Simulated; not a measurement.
# Simulated STM of Au(110)-(3x1)-Na surface alloy, part 2 of 3

What would an STM show on Au(110)-(3x1)-Na surface alloy at several biases?

Plane-wave DFT, r2SCAN, built-in PAW (the session's first sound run).

So far, work function, upper face (eV): step 2 (relaxation) 3.54.

## (3) Images and spectra

This step: plane-wave DFT, r2SCAN, built-in PAW; Tersoff-Hamann images.

In the Tersoff-Hamann model the current follows the density of the states between the Fermi level and the bias, at the tip's place. That density is a faint tail, so the mesh is dense, empty bands are added and converged tightly, and narrow windows give the spectrum.

File input.yaml:

```yaml
crystal:
  lattice:
    - [4.08, 0.0, 0.0]
    - [0.0, 8.6549870017, 0.0]
    - [0.0, 0.0, 23.5499913345]
  atoms:
    - { symbol: Au, position: [0.0, 1.7e-09, 0.3609343154] }
    - { symbol: Au, position: [0.0, 0.3333333317, 0.3609343154] }
    - { symbol: Au, position: [0.0, 0.6666666667, 0.3609343154] }
    - { symbol: Au, position: [0.5, 0.1666666667, 0.4221868999] }
    - { symbol: Au, position: [0.5, 0.5000000017, 0.4221868999] }
    - { symbol: Au, position: [0.5, 0.8333333317, 0.4221868999] }
    - { symbol: Au, position: [0.0, -0.002441821, 0.4830258598] }
    - { symbol: Au, position: [0.0, 0.3357751544, 0.4830258598] }
    - { symbol: Au, position: [0.0, 0.6666666667, 0.4918740865] }
    - { symbol: Au, position: [0.5, 0.1666666667, 0.5488996043] }
    - { symbol: Au, position: [0.5, 0.504778031, 0.5546001493] }
    - { symbol: Au, position: [0.5, 0.8285553023, 0.5546001493] }
    - { symbol: Au, position: [0.0, 0.0026923112, 0.6033673129] }
    - { symbol: Au, position: [0.0, 0.3306410221, 0.6033673129] }
    - { symbol: Na, position: [0.0, 0.6666666667, 0.6306716185] }
kpoints:
  mp_grid: { grid: [14, 8, 1] }
hamiltonian:
  xc: r2scan
scf:
  occupations: { method: fermi_dirac, width: 0.05 }
  convergence: { dr2_threshold: 1.0e-09 }
  n_extra_bands: 30
efield:
  axis: 3
  dipole_correction: true
  ramp_position: 0.97
  ramp_width: 0.06
output:
  band_densities:
    - { e_range: [-0.3, 0] }
    - { e_range: [-1.0, 0] }
    - { e_range: [-2.0, 0] }
    - { e_range: [0, 0.3] }
    - { e_range: [0, 1.0] }
    - { e_range: [0, 2.0] }
    - { e_range: [-2.0, -1.8] }
    - { e_range: [-1.8, -1.6] }
    - { e_range: [-1.6, -1.4] }
    - { e_range: [-1.4, -1.2] }
    - { e_range: [-1.2, -1.0] }
    - { e_range: [-1.0, -0.8] }
    - { e_range: [-0.8, -0.6] }
    - { e_range: [-0.6, -0.4] }
    - { e_range: [-0.4, -0.2] }
    - { e_range: [-0.2, 0.0] }
    - { e_range: [0.0, 0.2] }
    - { e_range: [0.2, 0.4] }
    - { e_range: [0.4, 0.6] }
    - { e_range: [0.6, 0.8] }
    - { e_range: [0.8, 1.0] }
    - { e_range: [1.0, 1.2] }
    - { e_range: [1.2, 1.4] }
    - { e_range: [1.4, 1.6] }
    - { e_range: [1.6, 1.8] }
    - { e_range: [1.8, 2.0] }
  band_residual_tolerance: 0.0001
  dos: { projected: true, e_range: [-5, 4] }
  write_potential: true
  write_density: true
  volumetric_format: npy
```

The run is started by

```console
$ dft run input.yaml --threads 4 --pin off --max-ram 12288MiB --backend cpu --events-out ev --progress --plain --runs-dir out
```

Numbers of over 12 decimals in the logs are rounded to 6 here.

Output:

```text
[...]
Crystal: 15 atoms, lattice volume = 831.605 Å³
Basis set: ecut = 500 eV, 21201 PW (Γ), exchange–correlation on 120×256×720 points (64 copies of the dense FFT grid, shifted against one another)
Bands: 168, of which v1, the nominal top of the filled ones, is band 138 counted from 1 (137 counted from 0)
Symmetry: 4 space group operations
[...]
k-points: 40 of 112
[...]
SCF iter   1: F=—  HF=-185774.436197 eV  |F-HF|=—  |Δ(HF+E_count)|=         —  Δρ=8.17e-3  dr2=1.04e0  dr2_τ=5.54e-2  ethr=1.77e-3  p=0.190 e·Å  D=4.14e-2 V/Å  ΔV_dip=-0.98 eV  dr2_dipole=2.09e-1  V_vac-E_F(+/−)=3.82/4.80 eV  ⟨swp⟩=6.9  Hψ=27048  notcnv=0  defer=477
[...]
SCF iter  14: F=-185774.361964 eV  HF=-185774.361964 eV  |F-HF|=2.91e-11  |Δ(HF+E_count)|=  6.69e-10  Δρ=6.31e-8  dr2=2.02e-10  dr2_τ=4.21e-12  ethr=1.00e-12  p=0.280 e·Å  D=6.08e-2 V/Å  ΔV_dip=-1.43 eV  dr2_dipole=1.78e-11  V_vac-E_F(+/−)=3.53/4.97 eV  ⟨swp⟩=8.4  Hψ=20377  notcnv=0
SCF 1 converged in 14 iterations: F = -185774.361964 eV  dr2 = 2.02e-10
[...]
SCF converged after 14 iterations
an eigenvalue changed by more than its tolerance at an iteration that met the thresholds in force, so the SCF went on 2 times, its first undamped step at iteration 11: the last check found none over its tolerance
Free energy (F): -185774.361964 eV
[...]
Internal energy: -185774.325866 eV  (E = F + TS)
E sigma→0 (E₀):  -185774.343915 eV
Entropy (-TS):   -0.036098 eV (-2.407 meV/atom)
Fermi energy:    2.993528 eV
Dipole field:    D = 0.060838 V/Å  (p = 0.279594 e·Å, saw-weighted, corrected)
Work function:   Φ+ = 3.5339 eV   Φ− = 4.9667 eV
[...]
--- Band table (eV; the first three rows and the last of 40) ---
  k-point 0: bands = [... 134 lower, 1.1864, 1.3090, 1.4852, 2.8732, 3.0140, 3.5654, 5.5631, 5.8072, ... 26 higher]
  k-point 1: bands = [... 134 lower, 1.2418, 1.2782, 1.5269, 2.5509, 3.3974, 3.6414, 5.2464, 5.5926, ... 26 higher]
  k-point 2: bands = [... 134 lower, 1.4607, 1.6854, 1.9625, 2.3008, 3.6575, 4.0451, 4.6885, 4.9660, ... 26 higher]
  k-point 39: bands = [... 134 lower, 2.0596, 2.1975, 2.3800, 2.7735, 3.7151, 3.8457, 3.9406, 4.3152, ... 26 higher]
--- Band densities, each state counted as filled ---
  window                                       electrons  max residual (eV)  cut levels
  e_range: [-0.3, 0]                            0.910714             1.1e-6           0
  e_range: [-1, 0]                              3.892857             1.3e-6           0
  e_range: [-2, 0]                             12.267857             1.3e-6           0
  e_range: [0, 0.3]                             1.267857             1.4e-6           0
  e_range: [0, 1]                               4.571429             2.4e-5           0
  e_range: [0, 2]                              10.089286             3.7e-5           0
  e_range: [-2, -1.8]                           3.982143             1.2e-6           0
  e_range: [-1.8, -1.6]                         1.285714             1.1e-6           0
  e_range: [-1.6, -1.4]                         1.017857             1.2e-6           0
  e_range: [-1.4, -1.2]                         1.053571             6.1e-7           0
  e_range: [-1.2, -1]                           1.035714             1.1e-6           0
  e_range: [-1, -0.8]                           0.732143             1.3e-6           0
  e_range: [-0.8, -0.6]                         0.892857             1.3e-6           0
  e_range: [-0.6, -0.4]                         0.750000             8.0e-7           0
  e_range: [-0.4, -0.2]                         0.839286             1.1e-6           0
  e_range: [-0.2, 0]                            0.678571             8.6e-7           0
  e_range: [0, 0.2]                             0.857143             1.4e-6           0
  e_range: [0.2, 0.4]                           0.839286             2.6e-6           0
  e_range: [0.4, 0.6]                           0.982143             2.0e-5           0
  e_range: [0.6, 0.8]                           1.071429             2.4e-5           0
  e_range: [0.8, 1]                             0.821429             2.1e-5           0
  e_range: [1, 1.2]                             1.321429             1.9e-5           0
  e_range: [1.2, 1.4]                           0.982143             3.5e-5           0
  e_range: [1.4, 1.6]                           1.000000             2.7e-5           0
  e_range: [1.6, 1.8]                           0.946429             1.8e-5           0
  e_range: [1.8, 2]                             1.267857             3.7e-5           0
```

The job ended after 5.2 min (4 threads of AMD EPYC 9R14 (Zen 4), shared host; peak memory 9.4 GiB).

Numbers from this step:

```yaml
energy_at_zero_smearing: -185774.3439 eV
work_function_upper_face: 3.534 eV
work_function_lower_face: 4.967 eV
dipole_along_the_normal: 0.2796 e·Å
decay_constant_at_minus_0p3_v: 1.157 Å⁻¹
decay_constant_at_minus_1_v: 1.156 Å⁻¹
decay_constant_at_minus_2_v: 1.157 Å⁻¹
decay_constant_at_plus_0p3_v: 1.131 Å⁻¹
decay_constant_at_plus_1_v: 0.8872 Å⁻¹
decay_constant_at_plus_2_v: 0.8393 Å⁻¹
step_between_the_vacuum_levels: -1.433 eV
```

Tip height over the top atom over a1 and a2. Constant current at the density 4.043e-06 e/Å^3, sample bias +0.3 V.

Values in Å, 12 rows by 16 columns, each cell a mean:
```
3.62 3.61 3.59 3.56 3.52 3.47 3.43 3.41 3.40 3.42 3.45 3.49 3.54 3.57 3.60 3.62
3.62 3.61 3.59 3.57 3.54 3.50 3.47 3.45 3.45 3.46 3.49 3.52 3.55 3.58 3.60 3.62
3.57 3.57 3.55 3.54 3.52 3.50 3.49 3.47 3.47 3.48 3.49 3.51 3.53 3.55 3.56 3.57
3.52 3.52 3.51 3.51 3.50 3.49 3.49 3.48 3.48 3.49 3.49 3.50 3.50 3.51 3.51 3.52
3.52 3.52 3.51 3.51 3.50 3.49 3.49 3.48 3.48 3.49 3.49 3.50 3.50 3.51 3.52 3.52
3.57 3.57 3.56 3.54 3.52 3.50 3.49 3.47 3.47 3.48 3.49 3.51 3.53 3.55 3.56 3.57
3.62 3.61 3.60 3.57 3.54 3.50 3.47 3.45 3.44 3.46 3.48 3.52 3.55 3.58 3.60 3.62
3.61 3.60 3.58 3.55 3.51 3.47 3.43 3.40 3.39 3.41 3.45 3.49 3.53 3.57 3.59 3.61
3.56 3.55 3.53 3.49 3.45 3.40 3.36 3.33 3.32 3.34 3.38 3.42 3.47 3.51 3.54 3.56
3.51 3.50 3.48 3.44 3.40 3.35 3.30 3.27 3.26 3.28 3.32 3.37 3.42 3.46 3.49 3.51
3.53 3.52 3.49 3.46 3.41 3.36 3.32 3.29 3.28 3.30 3.34 3.39 3.43 3.47 3.50 3.52
3.59 3.58 3.55 3.52 3.48 3.43 3.39 3.36 3.35 3.37 3.41 3.45 3.50 3.54 3.57 3.58
```
Columns: a1 from 0 to 0.967; rows upwards: a2 from 0 to 0.984.

Tip height over the top atom over a1 and a2. Constant current at the density 3.480e-06 e/Å^3, sample bias -0.3 V.

Ten even steps from '0' (3.28 Å) to '9' (3.66 Å):
```
999988877666555555566677888999
999999888776666666667788899999
999998887776666666667778889999
888887777666555555566677778888
666666655554444444445555666666
444444433333322222333333444444
222222222221111111112222222222
222222211111111111111111222222
333333322222222222222222333333
555555444443333333334444455555
777777666555554445555566677777
999888877766665556666777888899
999999888776666666667788899999
999999887776665556667778899999
999888776665544444556667788899
777776665544333333344556667777
666655443322111111122334455666
555544332211000000011223344555
555544432211000000011223444555
666655544332211111223344555666
887777665544333333344556677778
999888777665554445556677788899
```
Columns: a1 from 0 to 0.967; rows upwards: a2 from 0 to 0.984.

Tip height over the top atom over a1 and a2. Constant current at the density 1.549e-05 e/Å^3, sample bias -1 V.

Ten even steps from '_' (3.29 Å) to '@' (3.62 Å):
```
@@@@@@%%%%%%######****++++++++++++++++++****######%%%%%%@@@@
@@@@@@@@@@@@%%%%######******************######%%%%@@@@@@@@@@
@@@@@@@@@@@@%%%%%%######**************######%%%%%%@@@@@@@@@@
@@@@@@@@%%%%%%%%########**************########%%%%%%%%@@@@@@
%%%%%%%%##########**************************##########%%%%%%
######**************++++++++++++++++++++++**************####
********++++++++++++++++++++++++++++++++++++++++++++++******
++++++++++++++++++++++++++==========++++++++++++++++++++++++
**************++++++++++++++++++++++++++++++++++************
############************++++++++++++++************##########
%%%%%%%%%%%%########**********************########%%%%%%%%%%
@@@@@@@@@@%%%%%%%%######**************######%%%%%%%%@@@@@@@@
@@@@@@@@@@@@%%%%%%######**************######%%%%%%@@@@@@@@@@
@@@@@@@@@@%%%%%%####******++++++++++******####%%%%%%@@@@@@@@
%%%%%%%%%%######****++++==============++++****######%%%%%%%%
########******++++====------::::::------====++++******######
++++++++++======--::::::..............::::::--======++++++++
==========----::::....__________________....::::----========
==========------::::....______________....::::------========
****++++++++====----::::..............::::----====++++++++**
########******++++====--------::--------====++++******######
%%%%%%%%%%######****++++++==========++++++****######%%%%%%%%
```
Columns: a1 from 0 to 0.967; rows upwards: a2 from 0 to 0.984.

Tip height over the top atom over a1 and a2. Constant current at the density 3.146e-05 e/Å^3, sample bias -2 V.

Ten even steps from '_' (3.34 Å) to '@' (3.61 Å):
```
@@@@@@@@%%%%####****++++==============++++****####%%%%@@@@@@
@@@@@@@@@@%%%%%%##******++++++++++++++******##%%%%%%@@@@@@@@
@@@@@@@@@@%%%%####******++++++++++++++******####%%%%@@@@@@@@
%%%%%%%%%%######******++++++======++++++******######%%%%%%%%
##########******++++++==================++++++******########
******++++++++========------------------========++++++++****
++++============--------::::::::::::::--------============++
==============--------::::::::::::::::::--------============
++++++++++========----------::::::----------========++++++++
************++++++========----------========++++++**********
%%%%%%########****++++++==============++++++****########%%%%
@@@@@@%%%%%%%%####****++++++++++++++++++****####%%%%%%%%@@@@
@@@@@@@@@@%%%%%%####****++++++++++++++****####%%%%%%@@@@@@@@
@@@@@@@@@@%%%%####****++++++======++++++****####%%%%@@@@@@@@
@@@@%%%%%%%%####**++++======------======++++**####%%%%%%%%@@
##########****++++====----::::::::::----====++++****########
********++++====----::::......__......::::----====++++******
++++++++++====--::::....______________....::::--====++++++++
++++++++++====--::::....______________....::::--====++++++++
**********++++==----::::..............::::----==++++********
%%%%######****++++====----::::::::::----====++++****######%%
@@@@@@%%%%%%####****++========--========++****####%%%%%%@@@@
```
Columns: a1 from 0 to 0.967; rows upwards: a2 from 0 to 0.984.

Density over a1 and a2. Constant height 3.5 Å over the top atom, sample bias +0.3 V.

Values in units of 1e-6 e/Å³, 12 rows by 16 columns, each cell a mean:
```
5.4 5.2 5.0 4.6 4.2 3.8 3.5 3.3 3.3 3.4 3.6 4.0 4.4 4.8 5.1 5.3
5.3 5.2 5.0 4.7 4.4 4.1 3.8 3.6 3.6 3.7 3.9 4.2 4.5 4.9 5.1 5.3
4.8 4.7 4.6 4.4 4.2 4.1 3.9 3.8 3.8 3.9 4.0 4.1 4.3 4.5 4.6 4.7
4.2 4.2 4.2 4.1 4.0 4.0 3.9 3.9 3.9 3.9 4.0 4.0 4.1 4.1 4.2 4.2
4.2 4.2 4.2 4.1 4.0 4.0 3.9 3.9 3.9 3.9 4.0 4.0 4.1 4.1 4.2 4.2
4.8 4.7 4.6 4.4 4.2 4.1 3.9 3.8 3.8 3.9 4.0 4.1 4.3 4.5 4.7 4.8
5.4 5.3 5.0 4.7 4.4 4.1 3.8 3.6 3.6 3.7 3.9 4.2 4.5 4.9 5.2 5.3
5.3 5.2 4.9 4.6 4.2 3.8 3.5 3.3 3.2 3.3 3.6 3.9 4.3 4.7 5.1 5.3
4.7 4.6 4.3 4.0 3.6 3.3 3.0 2.8 2.8 2.9 3.1 3.4 3.8 4.2 4.5 4.6
4.2 4.1 3.8 3.5 3.2 2.9 2.6 2.5 2.5 2.5 2.8 3.0 3.4 3.7 4.0 4.1
4.3 4.2 4.0 3.7 3.3 3.0 2.7 2.6 2.5 2.6 2.8 3.1 3.5 3.8 4.1 4.3
5.0 4.9 4.6 4.3 3.9 3.5 3.2 3.0 2.9 3.1 3.3 3.7 4.0 4.4 4.7 4.9
```
Columns: a1 from 0 to 0.967; rows upwards: a2 from 0 to 0.984.

The local density of states 4 A over the top atom by energy, zero at the Fermi level; values in e/(Å³ eV):

```
energy (eV)  mean over the cell  over Na (atom 15)  over Au (atom 13)
      -1.90              6.2e-7             4.6e-7             9.1e-7
      -1.70              5.7e-7             4.4e-7             8.2e-7
      -1.50              8.2e-6             8.7e-6             9.3e-6
      -1.30              8.4e-6             8.1e-6             9.9e-6
      -1.10              7.3e-6             6.2e-6             9.3e-6
      -0.90              5.0e-6             4.5e-6             6.0e-6
      -0.70              4.6e-6             5.6e-6             4.5e-6
      -0.50              4.6e-6             4.3e-6             5.3e-6
      -0.30              5.5e-6             6.1e-6             6.3e-6
      -0.10              4.9e-6             3.9e-6             6.1e-6
       0.10              5.2e-6             5.8e-6             6.5e-6
       0.30              4.4e-6             4.3e-6             5.2e-6
       0.50              2.0e-5             2.1e-5             2.4e-5
       0.70              9.1e-5             1.3e-4             7.9e-5
       0.90              6.0e-5             7.9e-5             6.0e-5
       1.10              9.2e-5             1.1e-4             9.8e-5
       1.30              6.0e-5             7.5e-5             6.9e-5
       1.50              1.4e-4             2.4e-4             1.0e-4
       1.70              7.8e-5             1.2e-4             6.9e-5
       1.90              1.9e-4             3.7e-4             1.3e-4
```

States from 0 to 0.3 eV. Table of planar mean of the window's density by height over the top atom:

```
height over the top atom (Å)  planar mean of the window's density (e/Å³)
                        1.50                                      3.0e-4
                        1.75                                      1.8e-4
                        2.00                                      1.1e-4
                        2.25                                      6.4e-5
                        2.50                                      3.7e-5
                        2.75                                      2.2e-5
                        3.00                                      1.2e-5
                        3.25                                      7.1e-6
                        3.50                                      4.0e-6
                        3.75                                      2.3e-6
                        4.00                                      1.3e-6
                        4.25                                      7.4e-7
                        4.50                                      4.2e-7
                        4.75                                      2.4e-7
                        5.00                                      1.3e-7
                        5.25                                      7.7e-8
                        5.50                                      4.4e-8
                        5.75                                      2.5e-8
                        6.00                                      1.4e-8
                        6.25                                      8.1e-9
                        6.50                                      4.6e-9
                        6.75                                      2.7e-9
                        7.00                                      1.5e-9
```

Projected DOS per atom over height of the atomic layer and energy from the Fermi level. Layers: Au3 Au3 Au3 Au3 Au2 Na from below.

Values in states/eV, 22 rows by 6 columns, each cell a mean:
```
0.09 0.16 0.24 0.14 0.09 0.17
0.11 0.14 0.17 0.11 0.10 0.41
0.11 0.14 0.13 0.12 0.08 0.43
0.15 0.14 0.11 0.14 0.12 0.23
0.19 0.20 0.17 0.20 0.17 0.30
0.20 0.20 0.19 0.20 0.18 0.23
0.25 0.23 0.20 0.23 0.25 0.21
0.32 0.28 0.24 0.27 0.28 0.22
0.26 0.24 0.21 0.23 0.25 0.12
0.26 0.24 0.24 0.22 0.25 0.10
0.29 0.22 0.27 0.21 0.25 0.11
0.27 0.23 0.26 0.21 0.26 0.10
0.39 0.21 0.33 0.21 0.39 0.14
0.43 0.31 0.38 0.31 0.48 0.11
2.15 1.86 1.64 1.15 1.30 0.03
3.69 2.33 1.96 1.94 2.92 0.04
3.02 2.06 1.65 2.34 2.87 0.09
2.90 1.98 2.20 2.50 3.00 0.08
2.83 1.51 2.29 1.77 2.61 0.10
2.64 1.92 2.15 2.31 2.22 0.09
2.19 2.03 2.14 1.96 2.20 0.04
1.91 2.56 1.88 2.73 2.24 0.05
```
Columns: height of the atomic layer (Å) from 8.5 to 14.9 (not evenly spaced); rows upwards: energy from the Fermi level (eV) from -4.97 to 3.92.

Band density in the cb plane at fractional x = 0.000, with atoms of Au and Na within 0.2 Å of it.

Values in units of 1e-2 Å⁻³, 12 rows by 16 columns, each cell a mean:
```
0.2 0.5 1.1 0.1 0.6 1.1 0.2 0.7 0.6 0.2 0.0 0.0 0.0 0.0 0.0 0.0
0.1 0.4 0.4 0.1 0.2 0.3 0.1 0.3 0.3 0.1 0.0 0.0 0.0 0.0 0.0 0.0
0.1 0.3 0.5 0.1 0.2 0.5 0.2 0.1 0.1 0.1 0.0 0.0 0.0 0.0 0.0 0.0
0.1 0.4 1.1 0.1 0.4 1.5 0.2 0.1 0.1 0.0 0.0 0.0 0.0 0.0 0.0 0.0
0.1 0.4 0.9 0.1 0.4 1.2 0.2 0.1 0.1 0.0 0.0 0.0 0.0 0.0 0.0 0.0
0.1 0.3 0.4 0.1 0.2 0.3 0.2 0.2 0.2 0.1 0.0 0.0 0.0 0.0 0.0 0.0
0.1 0.4 0.5 0.1 0.3 0.4 0.2 0.4 0.4 0.2 0.0 0.0 0.0 0.0 0.0 0.0
0.2 0.6 1.4 0.2 0.8 1.3 0.2 1.0 0.7 0.2 0.0 0.0 0.0 0.0 0.0 0.0
0.2 0.6 1.0 0.1 0.7 0.9 0.2 0.7 0.7 0.2 0.0 0.0 0.0 0.0 0.0 0.0
0.1 0.3 0.3 0.1 0.2 0.2 0.1 0.2 0.3 0.1 0.0 0.0 0.0 0.0 0.0 0.0
0.1 0.4 0.4 0.1 0.3 0.3 0.1 0.2 0.4 0.1 0.0 0.0 0.0 0.0 0.0 0.0
0.2 0.6 1.4 0.2 0.9 1.1 0.2 1.0 0.8 0.2 0.0 0.0 0.0 0.0 0.0 0.0
```
Columns run along c (16.0 Å, from fractional 0.28 to 0.96 of the cell), rows up along b (8.7 Å). Atoms in or near the plane, at fractional coordinates: Au at (0.36, 0.00), Au at (0.36, 0.33), Au at (0.36, 0.67), Au at (0.48, 0.00), Au at (0.48, 0.34), Au at (0.49, 0.67), Au at (0.60, 0.00), Au at (0.60, 0.33), Na at (0.63, 0.67).

[end of part 2 of 3]

[Logs are printed without paths, hosts, clocks, repeated set-up lines and the standing remarks that a program may print on its own settings, such as how far it seeks lower states.]

[Hosts, paths, dates, database ids (printed as entryN), source tags and the programs' standing remarks are cut or masked in the printed files.]
